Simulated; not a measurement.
# Calculated records

```
Lattice dynamics of Tl2Te (model cell, started as cuprite)
1.0
     7.29965    0.00000    0.00000
     0.00000    7.29965    0.00000
     0.00000    0.00000    7.29965
Te Tl
2 4
Direct
  0.00000 0.00000 0.00000
  0.50000 0.50000 0.50000
  0.25000 0.25000 0.25000
  0.75000 0.75000 0.25000
  0.75000 0.25000 0.75000
  0.25000 0.75000 0.75000
# method: DFT PBEsol, scalar-relativistic, plane waves, PAW
# program: unnamed code
# settings of one run: cutoff 420 eV, 4×4×4 k-mesh, 2×2×2 q-mesh, Gaussian occupations, smearing width 0.01 eV
# cost: 5 runs, 3.1 min in all on 8 threads of Arm Neoverse V2, shared host (the runs of this entry)
# notes: The structure was built from a prototype and need not be the compound’s stable phase. In doubt: the program warns that the response may not be converged on this k-mesh (in some of the runs), which bears on dielectric and field responses. The program’s warnings: phonon interpolation lacks quadrupole term and vibrations at or below zero. The program warns that the interpolation holds no quadrupole term, so branches close to Γ can be off in this crystal. In this run the field response is not settled by the k meshes in reach, so its dielectric tensor, Born charges and longitudinal modes are rough. [rest of the remark cut]
# space group after relaxation (within 0.01 Å): Pn-3m
# volume per atom: 64.8 Å³
# gap on the k-mesh: 0.0957 eV
# highest optical mode at the zone centre (no LO-TO term): 75.8 cm⁻¹
# lowest optical zone-centre mode: -54.6 cm⁻¹
# lowest mode on the q mesh (acoustic modes at Γ apart): -55.3 cm⁻¹
# highest frequency on the path or at a solved wavevector: 94.3 cm⁻¹
# imaginary modes on the 2×2×2 q mesh: yes
```

[Logs are printed without paths, hosts, clocks, repeated set-up lines and the standing remarks that a program may print on its own settings, such as how far it seeks lower states.]

[Hosts, paths, dates, database ids (printed as entryN), source tags and the programs' standing remarks are cut or masked in the printed files.]
